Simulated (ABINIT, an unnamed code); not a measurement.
## HfO2 (P-3m1): zone-centre phonons

Which modes does HfO2 (P-3m1) have at the zone centre?

Main program and level: ABINIT 10.8.3; DFT LDA, scalar-relativistic, plane waves, PseudoDojo norm-conserving pseudopotentials.

The structure was built from a prototype and need not be the compound's stable phase.

### Step 1. The starting structure

It takes space group P-3m1 (No. 164, trigonal). The conventional cell has a = 3.059 Å, b = 3.059 Å, c = 4.956 Å, α = 90.00°, β = 90.00°, γ = 120.00°. Nearest to Hf lie 6 O at 2.16 Å. O has 3 Hf at 2.16 Å nearest. Farther neighbours and most contacts between anions are not listed.

### Step 2. A probe with smearing

A first run with smearing and empty bands tells whether the crystal has a gap, which decides between fixed occupations and smearing later on.

Contents of probe.abi:

```
# ground state
tolvrs 1.0d-08
prtden 1
prtwf 1

# basis, mesh and filling
ecut 36.0
ngkpt 6 6 4
nshiftk 1
shiftk 0.0 0.0 0.0
istwfk *1
occopt 7
tsmear 0.005
nband 19
nstep 100
diemac 9.0
prtebands 0
prtgsr 0
useylm 1

# cell and atoms
acell 3*1.0 Angstrom
rprim 
    3.059497273 0.0 0.0
    -1.529748637 2.649602361 0.0
    0.0 0.0 4.95639
ntypat 2
znucl 72 8
natom 3
typat 1 2 2
xred 
    0.0 0.0 0.0
    1/3 2/3 0.25
    2/3 1/3 0.75
pp_dirpath "./pseudo"
pseudos "Hf.upf, O.upf"
```

The run is started by

```bash
$ OMP_NUM_THREADS=1 mpirun -n 8 abinit probe.abi > probe.log
```

Numbers of over 12 decimals in the logs are rounded to 6 here.

probe.abo, the main output file:

```text
[banners, grids, parts of the stress and lines that vanish by symmetry left out]
- input  file    -> probe.abi
- output file    -> probe.abo
- root for input  files -> probei
[...]
Symmetries : space group P-3 m 1 (#164); Bravais hP (primitive hexag.)
[...]
mpw =        2834          nfft =       55296          nkpt =          24
[...]
== DATASET  1 ==================================================================
[...]
cutoff_energies: {ecut:  36.0, pawecutdg:  -1.0, }
[...]
ETOT  1  -89.299800705136    -8.930E+01 1.254E-01 1.329E+03
 ETOT  2  -88.334003635663     9.658E-01 2.393E-02 6.261E+03
 ETOT  3  -89.624521933363    -1.291E+00 2.114E-02 5.541E+01
 ETOT  4  -89.632052957887    -7.531E-03 1.616E-02 1.503E+01
 ETOT  5  -89.632924920474    -8.720E-04 9.496E-03 4.621E+00
[...]
ETOT 10  -89.633758233307    -8.654E-12 6.901E-05 2.157E-08
 ETOT 11  -89.633758233309    -2.430E-12 2.100E-05 1.934E-10
 At SCF step   11       vres2   =  1.93E-10 < tolvrs=  1.00E-08 =>converged.
[...]
sigma(1 1)=  9.33372193E-05  sigma(3 2)=  0.00000000E+00
  sigma(2 2)=  9.33372212E-05  sigma(3 1)=  0.00000000E+00
  sigma(3 3)=  1.46122260E-03  sigma(2 1)=  2.14233782E-12
[...]
convergence: {deltae: -2.430E-12, res2:  1.934E-10, residm:  2.100E-05, diffor: null, }
etotal    :  -8.96337582E+01
[...]
sigma(1 1)=  9.33372193E-05  sigma(3 2)=  0.00000000E+00
  sigma(2 2)=  9.33372212E-05  sigma(3 1)=  0.00000000E+00
  sigma(3 3)=  1.46122260E-03  sigma(2 1)=  2.14233782E-12
[...]
- sigma(1 1)=  2.74607580E+00  sigma(3 2)=  0.00000000E+00
- sigma(2 2)=  2.74607586E+00  sigma(3 1)=  0.00000000E+00
- sigma(3 3)=  4.29906531E+01  sigma(2 1)=  6.30297547E-08
[...]
fcart     -0.0000000000E+00  4.5890023140E-27  4.6259292693E-18
           strten      9.3337219295E-05  9.3337221242E-05  1.4612225985E-03
================================================================================

[key lines of the parts left out:]
pressure_GPa:  -1.6161E+01
```

It took 7.7 s on 8 MPI ranks of Arm Neoverse V1, shared host; 61 s of CPU time.

This step gave:

* volume per atom: 13.39 Å³
* pressure: -16.16 GPa
* gap on the k-mesh: 2.945 eV

A gap of 2.9 eV opens on this mesh, so the crystal is taken as an insulator; the printed pressure holds the stress of the finite basis too.

### Step 3. Rough relaxation

The typed start is rough, so a first relaxation with smearing and loose thresholds takes it towards rest cheaply.

Contents of prerelax.abi:

```
# relaxation
ionmov 2
optcell 2
dilatmx 1.15
chkdilatmx 0
ntime 40
tolmxf 3.0d-04
tolvrs 1.0d-10
prtwf 0
prtden 0
chksymtnons 0

# basis, mesh and filling
ecut 36.0
ecutsm 3.0
ngkpt 6 6 4
nshiftk 1
shiftk 0.0 0.0 0.0
istwfk *1
occopt 7
tsmear 0.005
nband 19
nstep 100
diemac 9.0
prtebands 0
prtgsr 0
useylm 1

# cell and atoms
acell 3*1.0 Angstrom
rprim 
    3.059497273 0.0 0.0
    -1.529748637 2.649602361 0.0
    0.0 0.0 4.95639
ntypat 2
znucl 72 8
natom 3
typat 1 2 2
xred 
    0.0 0.0 0.0
    1/3 2/3 0.25
    2/3 1/3 0.75
pp_dirpath "./pseudo"
pseudos "Hf.upf, O.upf"
```

The run is started by

```bash
$ OMP_NUM_THREADS=1 mpirun -n 8 abinit prerelax.abi > prerelax.log
```

prerelax.abo, the main output file:

```text
[banners, grids, parts of the stress and lines that vanish by symmetry left out]
- input  file    -> prerelax.abi
- output file    -> prerelax.abo
- root for input  files -> prerelaxi
[...]
Symmetries : space group P-3 m 1 (#164); Bravais hP (primitive hexag.)
[...]
mpw =        4278          nfft =       77760          nkpt =          24
[...]
== DATASET  1 ==================================================================
[...]
cutoff_energies: {ecut:  36.0, pawecutdg:  -1.0, }
[...]
ETOT  1  -89.293669002095    -8.929E+01 1.292E-01 1.878E+03
 ETOT  2  -88.311109105235     9.826E-01 1.558E-02 8.941E+03
 ETOT  3  -89.623928303475    -1.313E+00 3.768E-02 7.491E+01
 ETOT  4  -89.631252091875    -7.324E-03 6.046E-03 2.269E+01
 ETOT  5  -89.632206141225    -9.540E-04 1.758E-03 6.775E+00
[...]
At SCF step   12       vres2   =  5.33E-13 < tolvrs=  1.00E-10 =>converged.
[...]
ETOT  8  -89.679088970566     3.695E-12 1.097E-04 1.907E-11
 At SCF step    8       vres2   =  1.91E-11 < tolvrs=  1.00E-10 =>converged.
[...]
sigma(1 1)=  4.14158556E-07  sigma(3 2)=  0.00000000E+00
  sigma(2 2)=  4.14160516E-07  sigma(3 1)=  0.00000000E+00
  sigma(3 3)=  1.12489187E-06  sigma(2 1)=  2.15611416E-12
[...]
convergence: {deltae:  3.695E-12, res2:  1.907E-11, residm:  1.097E-04, diffor: null, }
etotal    :  -8.96790890E+01
[...]
At Broyd/MD step  12, gradients are converged :
[...]
sigma(1 1)=  4.14158556E-07  sigma(3 2)=  0.00000000E+00
  sigma(2 2)=  4.14160516E-07  sigma(3 1)=  0.00000000E+00
  sigma(3 3)=  1.12489187E-06  sigma(2 1)=  2.15611416E-12
[...]
- sigma(1 1)=  1.21849654E-02  sigma(3 2)=  0.00000000E+00
- sigma(2 2)=  1.21850231E-02  sigma(3 1)=  0.00000000E+00
- sigma(3 3)=  3.30954615E-02  sigma(2 1)=  6.34350685E-08
[...]
fcart     -0.0000000000E+00  1.3257628002E-26 -1.1293772630E-21
           strten      4.1415855593E-07  4.1416051551E-07  1.1248918727E-06
================================================================================

[key lines of the parts left out:]
pressure_GPa:  -1.9155E-02
Total energy (etotal) [Ha]= -8.96790889705656E+01
```

It took 98 s on 8 MPI ranks; 13 min of CPU time.

Step by step:

```tsv
step	energy less that of the first step (eV)	largest force (eV/Å)	volume (Å³)
1	0.0000	4.2419	40.18
2	-0.6636	2.7396	38.31
3	-1.1479	0.3797	36.56
4	-1.2217	0.1370	37.02
5	-1.2368	0.1330	37.54
6	-1.2378	0.1485	37.66
7	-1.2418	0.1897	38.20
8	-1.2461	0.1813	38.84
9	-1.2508	0.0982	39.61
10	-1.2522	0.0196	39.94
11	-1.2523	0.0035	39.93
12	-1.2523	0.0009	39.89
```

```tsv
conventional cell, symmetrised	before	after	change
a (Å)	3.059	3.177	+3.8 %
b (Å)	3.059	3.177	+3.8 %
c (Å)	4.956	4.563	-7.9 %
volume (Å³/atom)	13.39	13.30	-0.7 %
```

The atoms that moved most (Å, as changes of fractional coordinates times the final cell):

```tsv
atom	dx	dy	dz	length
O2	0.000	0.000	-0.197	0.197
O3	0.000	0.000	0.197	0.197
```

The relaxed structure:

```xyz
3
Lattice="3.1770 0.0000 0.0000 -1.5885 2.7514 0.0000 0.0000 0.0000 4.5629" Properties=species:S:1:pos:R:3 pbc="T T T"
Hf    0.0000    0.0000    0.0000
O     0.0000    1.8343    0.9441
O     1.5885    0.9171    3.6188
```

This step gave:

| Property | Result |
| --- | --- |
| volume per atom | 13.30 Å³ |
| pressure | -0.01916 GPa |
| gap on the k-mesh | 4.611 eV |

The volume changes by -0.7 % in this run and stands -0.7 % from the first cell.

### Step 4. Relaxation

The harmonic expansion needs vanishing forces, and a free crystal bears no stress, so cell and atoms are brought to rest. Stress is more sensitive to the basis than forces are: the last 3 Ha under the cutoff are smoothed with ecutsm, and the cutoff is raised above that of the later runs.

Contents of relax.abi:

```
# relaxation
ionmov 2
optcell 2
dilatmx 1.08
ntime 40
tolmxf 1.0d-05
tolvrs 1.0d-14
prtwf 0
prtden 0
chksymtnons 0

# basis, mesh and filling
ecut 44.0
ecutsm 3.0
ngkpt 9 9 4
nshiftk 1
shiftk 0.0 0.0 0.0
istwfk *1
occopt 1
nband 12
nstep 100
diemac 9.0
prtebands 0
prtgsr 0
useylm 1

# cell and atoms
acell 3*1.0 Angstrom
rprim 
    3.177047977 0.0 0.0
    -1.588523989 2.751404257 0.0
    0.0 0.0 4.562909624
ntypat 2
znucl 72 8
natom 3
typat 1 2 2
xred 
    0.0 0.0 0.0
    1/3 2/3 0.2069161954
    2/3 1/3 0.7930838046
pp_dirpath "./pseudo"
pseudos "Hf.upf, O.upf"
```

The run is started by

```bash
$ OMP_NUM_THREADS=1 mpirun -n 8 abinit relax.abi > relax.log
```

relax.abo, the main output file:

```text
[banners, grids, parts of the stress and lines that vanish by symmetry left out]
- input  file    -> relax.abi
- output file    -> relax.abo
- root for input  files -> relaxi
[...]
Symmetries : space group P-3 m 1 (#164); Bravais hP (primitive hexag.)
[...]
mpw =        4780          nfft =       96000          nkpt =          43
[...]
== DATASET  1 ==================================================================
[...]
cutoff_energies: {ecut:  44.0, pawecutdg:  -1.0, }
[...]
ETOT  1  -89.390809336861    -8.939E+01 2.420E-01 9.733E+02
 ETOT  2  -89.397757932186    -6.949E-03 7.163E-03 1.414E+03
 ETOT  3  -89.668383679500    -2.706E-01 2.900E-03 7.552E+01
 ETOT  4  -89.679960856661    -1.158E-02 7.721E-05 3.402E+00
 ETOT  5  -89.680515208015    -5.544E-04 5.812E-06 1.519E-02
[...]
At SCF step   15       vres2   =  1.05E-16 < tolvrs=  1.00E-14 =>converged.
[...]
sigma(1 1)=  8.88354604E-07  sigma(3 2)=  0.00000000E+00
  sigma(2 2)=  8.88355634E-07  sigma(3 1)=  0.00000000E+00
  sigma(3 3)=  1.33914422E-06  sigma(2 1)=  2.07641995E-12
[...]
convergence: {deltae:  4.263E-13, res2:  1.048E-16, residm:  6.375E-20, diffor: null, }
etotal    :  -8.96805170E+01
[...]
ETOT  1  -89.680516769616    -8.968E+01 1.268E-06 5.224E-03
[...]
At SCF step   10       vres2   =  6.30E-15 < tolvrs=  1.00E-14 =>converged.
[...]
sigma(1 1)=  5.16795353E-08  sigma(3 2)=  0.00000000E+00
  sigma(2 2)=  5.16805650E-08  sigma(3 1)=  0.00000000E+00
  sigma(3 3)=  8.36249854E-07  sigma(2 1)=  2.07665586E-12
[...]
convergence: {deltae:  7.248E-13, res2:  6.295E-15, residm:  1.320E-18, diffor: null, }
etotal    :  -8.96805170E+01
[...]
ETOT  1  -89.680516947450    -8.968E+01 1.593E-11 1.152E-03
[...]
At SCF step   10       vres2   =  6.62E-16 < tolvrs=  1.00E-14 =>converged.
[...]
sigma(1 1)= -2.98957169E-07  sigma(3 2)=  0.00000000E+00
  sigma(2 2)= -2.98956139E-07  sigma(3 1)=  0.00000000E+00
  sigma(3 3)=  5.33796490E-07  sigma(2 1)=  2.07683953E-12
[...]
convergence: {deltae: -2.558E-13, res2:  6.620E-16, residm:  2.491E-19, diffor: null, }
etotal    :  -8.96805170E+01
[...]
ETOT  1  -89.680516938261    -8.968E+01 8.806E-11 7.730E-04
[...]
At SCF step   10       vres2   =  5.88E-16 < tolvrs=  1.00E-14 =>converged.
[...]
sigma(1 1)= -4.91989929E-07  sigma(3 2)=  0.00000000E+00
  sigma(2 2)= -4.91988899E-07  sigma(3 1)=  0.00000000E+00
  sigma(3 3)=  2.02104430E-07  sigma(2 1)=  2.07711417E-12
[...]
convergence: {deltae:  9.948E-14, res2:  5.876E-16, residm:  2.344E-19, diffor: null, }
etotal    :  -8.96805170E+01
[...]
ETOT  1  -89.680516795404    -8.968E+01 1.996E-09 1.319E-03
[...]
sigma(1 1)= -4.43373516E-07  sigma(3 2)=  0.00000000E+00
  sigma(2 2)= -4.43372486E-07  sigma(3 1)=  0.00000000E+00
[...]
convergence: {deltae: -6.395E-13, res2:  4.257E-16, residm:  7.717E-20, diffor: null, }
etotal    :  -8.96805170E+01
[...]
ETOT  1  -89.680516642053    -8.968E+01 2.644E-08 3.169E-03
[...]
convergence: {deltae:  1.052E-12, res2:  7.822E-17, residm:  6.490E-20, diffor: null, }
etotal    :  -8.96805170E+01
[...]
ETOT  1  -89.680516336690    -8.968E+01 3.496E-07 6.896E-03
[...]
convergence: {deltae:  1.350E-12, res2:  1.353E-16, residm:  7.139E-20, diffor: null, }
etotal    :  -8.96805171E+01
[...]
ETOT  1  -89.680515795114    -8.968E+01 6.239E-06 1.170E-02
[...]
convergence: {deltae:  8.242E-13, res2:  6.401E-16, residm:  2.246E-19, diffor: null, }
etotal    :  -8.96805171E+01
[...]
ETOT  1  -89.680515382470    -8.968E+01 8.381E-05 1.322E-02
[...]
convergence: {deltae: -7.105E-13, res2:  9.184E-16, residm:  2.665E-19, diffor: null, }
etotal    :  -8.96805171E+01
[...]
ETOT  1  -89.680516442359    -8.968E+01 6.877E-09 3.852E-03
[...]
At SCF step   11       vres2   =  3.57E-16 < tolvrs=  1.00E-14 =>converged.
[...]
sigma(2 2)=  4.37216353E-07  sigma(3 1)=  0.00000000E+00
  sigma(3 3)=  1.08425574E-07  sigma(2 1)=  2.08059326E-12
[...]
convergence: {deltae: -1.492E-12, res2:  3.573E-16, residm:  2.099E-19, diffor: null, }
etotal    :  -8.96805171E+01
[...]
ETOT  1  -89.680517070763    -8.968E+01 5.788E-11 3.738E-04
[...]
ETOT  9  -89.680517098894    -1.450E-12 2.232E-18 1.646E-14
 ETOT 10  -89.680517098893     1.322E-12 6.427E-20 1.243E-16
 At SCF step   10       vres2   =  1.24E-16 < tolvrs=  1.00E-14 =>converged.
[...]
sigma(1 1)=  9.88710389E-08  sigma(3 2)=  0.00000000E+00
  sigma(2 2)=  9.88720705E-08  sigma(3 1)=  0.00000000E+00
  sigma(3 3)=  5.30277217E-08  sigma(2 1)=  2.08068295E-12
[...]
convergence: {deltae:  1.322E-12, res2:  1.243E-16, residm:  6.427E-20, diffor: null, }
etotal    :  -8.96805171E+01
[...]
At Broyd/MD step  11, gradients are converged :
[...]
sigma(1 1)=  9.88710389E-08  sigma(3 2)=  0.00000000E+00
  sigma(2 2)=  9.88720705E-08  sigma(3 1)=  0.00000000E+00
  sigma(3 3)=  5.30277217E-08  sigma(2 1)=  2.08068295E-12
[...]
- sigma(1 1)=  2.90888639E-03  sigma(3 2)=  0.00000000E+00
- sigma(2 2)=  2.90891674E-03  sigma(3 1)=  0.00000000E+00
- sigma(3 3)=  1.56012944E-03  sigma(2 1)=  6.12158059E-08
[...]
fcart     -0.0000000000E+00 -0.0000000000E+00 -0.0000000000E+00
           strten      9.8871038858E-08  9.8872070527E-08  5.3027721684E-08
================================================================================

[key lines of the parts left out:]
pressure_GPa:  -2.4593E-03
Total energy (etotal) [Ha]= -8.96805170988931E+01
```

Elapsed: 2.4 min, on 8 MPI ranks.

Relaxation path:

```tsv
step	energy less that of the first step (eV)	largest force (eV/Å)	volume (Å³)
1	0.0000	0.0018	39.89
2	0.0000	0.0000	39.88
3	0.0000	0.0011	39.88
4	0.0000	0.0021	39.88
5	0.0000	0.0032	39.87
6	0.0000	0.0034	39.87
7	0.0000	0.0029	39.86
8	0.0000	0.0016	39.86
9	0.0000	0.0002	39.85
10	0.0000	0.0004	39.85
11	0.0000	0.0002	39.84
```

```tsv
conventional cell, symmetrised	before	after	change
a (Å)	3.177	3.177	-0.0 %
b (Å)	3.177	3.177	-0.0 %
c (Å)	4.563	4.558	-0.1 %
volume (Å³/atom)	13.30	13.28	-0.1 %
```

Final coordinates:

```
Hf O
1.0
     3.17701    0.00000    0.00000
    -1.58850    2.75137    0.00000
     0.00000    0.00000    4.55819
Hf O
1 2
Direct
  0.00000 0.00000 0.00000
  0.33333 0.66667 0.20711
  0.66667 0.33333 0.79289
```

This step gave:

```yaml
volume_per_atom: 13.28 Å³
pressure: -0.002459 GPa
```

The volume changes by -0.1 % in this run and stands -0.8 % from the first cell.

### Step 5. Ground state

The response is built on these wavefunctions, so the potential is converged far more tightly than an energy would need. The mesh is shifted off Γ, since shifted meshes converge sums over the zone faster.

Contents of gs.abi:

```
# ground state
tolvrs 1.0d-16
prtden 1
prtwf 1

# basis, mesh and filling
ecut 36.0
ngkpt 9 9 4
nshiftk 1
shiftk 0.0 0.0 0.5
istwfk *1
occopt 1
nband 12
nstep 100
diemac 9.0
prtebands 0
prtgsr 0
useylm 1

# cell and atoms
acell 3*1.0 Angstrom
rprim 
    3.177008018 0.0 0.0
    -1.588504009 2.751369652 0.0
    0.0 0.0 4.558193813
ntypat 2
znucl 72 8
natom 3
typat 1 2 2
xred 
    0.0 0.0 0.0
    1/3 2/3 0.2071071478
    2/3 1/3 0.7928928522
pp_dirpath "./pseudo"
pseudos "Hf.upf, O.upf"
```

The run is started by

```bash
$ OMP_NUM_THREADS=1 mpirun -n 8 abinit gs.abi > gs.log
```

gs.abo, the main output file:

```text
[banners, grids, parts of the stress and lines that vanish by symmetry left out]
- input  file    -> gs.abi
- output file    -> gs.abo
- root for input  files -> gsi
[...]
Symmetries : space group P-3 m 1 (#164); Bravais hP (primitive hexag.)
[...]
mpw =        2790          nfft =       62208          nkpt =          38
[...]
== DATASET  1 ==================================================================
[...]
cutoff_energies: {ecut:  36.0, pawecutdg:  -1.0, }
[...]
ETOT  1  -89.390071453132    -8.939E+01 2.534E-01 6.591E+02
 ETOT  2  -89.365419700360     2.465E-02 1.619E-02 1.028E+03
 ETOT  3  -89.668657615227    -3.032E-01 2.356E-03 4.502E+01
 ETOT  4  -89.679321722158    -1.066E-02 1.005E-04 1.977E+00
 ETOT  5  -89.679812478546    -4.908E-04 5.340E-06 5.338E-03
[...]
ETOT 14  -89.679813683475     4.121E-13 2.466E-18 1.115E-15
 ETOT 15  -89.679813683476    -7.674E-13 1.229E-19 3.686E-17
 At SCF step   15       vres2   =  3.69E-17 < tolvrs=  1.00E-16 =>converged.
[...]
sigma(1 1)=  3.21452585E-05  sigma(3 2)=  0.00000000E+00
  sigma(2 2)=  3.21452553E-05  sigma(3 1)=  0.00000000E+00
  sigma(3 3)=  3.23589421E-05  sigma(2 1)=  0.00000000E+00
[...]
convergence: {deltae: -7.674E-13, res2:  3.686E-17, residm:  1.229E-19, diffor: null, }
etotal    :  -8.96798137E+01
[...]
sigma(1 1)=  3.21452585E-05  sigma(3 2)=  0.00000000E+00
  sigma(2 2)=  3.21452553E-05  sigma(3 1)=  0.00000000E+00
  sigma(3 3)=  3.23589421E-05  sigma(2 1)=  0.00000000E+00
[...]
- sigma(1 1)=  9.45746157E-01  sigma(3 2)=  0.00000000E+00
- sigma(2 2)=  9.45746062E-01  sigma(3 1)=  0.00000000E+00
- sigma(3 3)=  9.52032947E-01  sigma(2 1)=  0.00000000E+00
[...]
fcart     -3.8271956812E-27  2.2096324565E-27 -0.0000000000E+00
           strten      3.2145258490E-05  3.2145255276E-05  3.2358942149E-05
================================================================================

[key lines of the parts left out:]
pressure_GPa:  -9.4784E-01
```

Run time: 11 s. Hardware: 8 MPI ranks; 86 s of CPU time.

Read from the output:

```
pressure : -0.9478 GPa
```

The cell stands at -0.95 GPa: the relaxation ran with a smoothed and higher cutoff and on another k mesh.

### Step 6. The gap at rest

Empty bands on the ground state's density check that the gap assumed so far is there in this cell.

Contents of gap.abi:

```
# empty bands on the ground state's density
iscf -2
getden_filepath "gso_DEN"
tolwfr 1.0d-12
nbdbuf 2
prtwf 0

# basis, mesh and filling
ecut 36.0
ngkpt 9 9 4
nshiftk 1
shiftk 0.0 0.0 0.0
istwfk *1
occopt 1
nband 16
nstep 100
diemac 9.0
prtebands 0
prtgsr 0
useylm 1

# cell and atoms
acell 3*1.0 Angstrom
rprim 
    3.177008018 0.0 0.0
    -1.588504009 2.751369652 0.0
    0.0 0.0 4.558193813
ntypat 2
znucl 72 8
natom 3
typat 1 2 2
xred 
    0.0 0.0 0.0
    1/3 2/3 0.2071071478
    2/3 1/3 0.7928928522
pp_dirpath "./pseudo"
pseudos "Hf.upf, O.upf"
```

The run is started by

```bash
$ OMP_NUM_THREADS=1 mpirun -n 8 abinit gap.abi > gap.log
```

gap.abo, the main output file:

```text
[banners, grids, parts of the stress and lines that vanish by symmetry left out]
- input  file    -> gap.abi
- output file    -> gap.abo
- root for input  files -> gapi
[...]
Symmetries : space group P-3 m 1 (#164); Bravais hP (primitive hexag.)
[...]
mpw =        2794          nfft =       62208          nkpt =          43
[...]
== DATASET  1 ==================================================================
[...]
cutoff_energies: {ecut:  36.0, pawecutdg:  -1.0, }
[...]
-outvars: echo values of variables after computation
            acell      1.8897261259E+00  1.8897261259E+00  1.8897261259E+00 Bohr
================================================================================
```

It took 8 s on 8 MPI ranks; 63 s of CPU time.

Read from the output:

```yaml
gap_on_the_k_mesh: 4.559 eV
```

In this cell the gap on the mesh is 4.6 eV, indirect (smallest direct 5.1 eV), so fixed occupations hold.

(Part 1 of 3 ends here.)

[Host names and launcher messages were left out of these logs when they were recorded.]

[Logs are printed without paths, hosts, clocks, repeated set-up lines and the standing remarks that a program may print on its own settings, such as how far it seeks lower states.]

[Hosts, paths, dates, database ids (printed as entryN), source tags and the programs' standing remarks are cut or masked in the printed files.]
